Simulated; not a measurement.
# 1T-CaCl2 bilayer, AA: dipole of the cell against applied field, fitted and tested on a withheld row

System: 1T-CaCl2 bilayer, AA, 4 Cl and 2 Ca in the cell. Cell as run: a = 3.982, b = 3.982, c = 26.357 Å, angles 90.0, 90.0, 120.0°, 6 atoms. From the study “1T-CaCl2 bilayer (AA) in a perpendicular field”.

Method: plane-wave DFT, LDA, built-in PAW; response to a field along the normal, atoms held. The program's warnings: xc potential rough in thin density. Semilocal functionals give gaps that are too small, and excitons are not included.

The table, with one value held back:

```tsv
applied field (V/Å)	dipole of the cell (e·Å)
-0.3	-0.1650
-0.1	?
0	0.0000
0.1	0.0550
0.5	0.2752
```

**Question.** Choose a law, fit it, and give the withheld dipole of the cell (applied field = -0.1 V/Å).

**Law.** In a weak field the induced dipole is proportional to the field, so the points should lie on a straight line whose intercept is the permanent dipole. In symbols, p = c0 + c1 F, with dipole of the cell in e·Å.

**Fit.** Least squares on 4 rows: the means are 0.075 for F and 0.0413 for the value; the sums about the means are Sxx = 0.3275 and Sxy = 0.18021. So c1 = Sxy/Sxx = 0.55026 and c0 = 0.0413 − c1 × 0.075 = 3.0534e-5.

```tsv
applied field (V/Å)	computed	fit	computed − fit
-0.3	-0.1650	-0.16505	0.00005
0	0.0000	0.00003	-0.00003
0.1	0.0550	0.05506	-0.00006
0.5	0.2752	0.27516	0.00004
```

The slope, 0.55 e Å²/V, is the response of the cell; times 14.40 eV Å it is a polarisability volume α of 7.92 Å³. Over the cell's area of 13.73 Å², 4πα/A = 7.25 Å, which in a slab model is d (1 − 1/ε).

**Prediction.** At applied field = -0.1 V/Å the law predicts -0.05500 e·Å. The computed value is -0.0550 e·Å, within one unit of its last digit of the prediction. The row lies between fitted rows, so this is an interpolation. The miss is of the size of the rounding of the printed values.

Wall times in the study that this comes from, which may hold more runs than are used here (LDA, CaCl2, 6 atoms, k-mesh 12×12×1, cutoff 420 eV), all on 2 threads of Arm Neoverse N1, shared host:

| run | runs | wall time |
| --- | --- | --- |
| SCF, bands and DOS | 2 | 60 to 65 s each |
| SCF and bands | 3 | 41 to 45 s each |

[Logs are printed without paths, hosts, clocks, repeated set-up lines and the standing remarks that a program may print on its own settings, such as how far it seeks lower states.]

[Hosts, paths, dates, database ids (printed as entryN), source tags and the programs' standing remarks are cut or masked in the printed files.]

[Maps of the electrostatic potential energy from the program leave out the sawtooth potential of an applied field or a dipole correction, so their vacuum need not be flat; planar profiles and work functions include it.]
